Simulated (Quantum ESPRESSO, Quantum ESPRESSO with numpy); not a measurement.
Entries from a set of simulations; values are calculated unless marked as measured.

```xyz
5
Lattice="4.610 0.000 0.000 0.000 4.610 0.000 0.000 0.000 4.610" Properties=species:S:1:pos:R:3 pbc="T T T" subject="Li3SI (invented, antiperovskite type): band edges, effective masses and transport" method="DFT LDA, scalar-relativistic, plane waves, PseudoDojo norm-conserving pseudopotentials" program="Quantum ESPRESSO 7.5 and Quantum ESPRESSO with numpy post-processing" settings_of_one_run="cutoff 74 Ry, 4×4×4 k-mesh, fixed occupations, SCF threshold 1.00e-11 Ry" cost="6 runs, 2.8 min in all on 4 MPI ranks of Arm Neoverse V2, shared host (the runs of this entry)" notes="The structure was built from a prototype and need not be the compound’s stable phase. Semilocal functionals usually give gaps that are too small, and light masses that are too light along with them. Spin–orbit coupling is left out, which can shift and split bands of the heavier elements. The structure was built on a prototype and is not known to exist; its stability against other structures was not tested. A zone-centre mode is imaginary: this structure is unstable and would distort." gap="3.228 eV, direct" valence_band_maximum="M" conduction_band_minimum="M" electron_masses_m="0.195, 0.442, 0.442" electron_valleys="3" hole_valleys="3" hole_masses_along_100_from_the_top_branch_down_m="0.57, 0.57" hole_masses_along_111_from_the_top_branch_down_m="1.28, 0.425" seebeck_coefficient_at_300_k_n_type_1e19_cm_minus3_x_y_z="-257, -257, -257 µV/K" seebeck_coefficient_at_300_k_p_type_1e19_cm_minus3_x_y_z="455, 455, 455 µV/K"
I     0.000    0.000    0.000
S     2.305    2.305    2.305
Li    2.305    2.305    0.000
Li    2.305    0.000    2.305
Li    0.000    2.305    2.305
```

[Launcher and loader lines and one remark on files are left out of these logs.]

[Logs are printed without paths, hosts, clocks, repeated set-up lines and the standing remarks that a program may print on its own settings, such as how far it seeks lower states.]

[Hosts, paths, dates, database ids (printed as entryN), source tags and the programs' standing remarks are cut or masked in the printed files.]
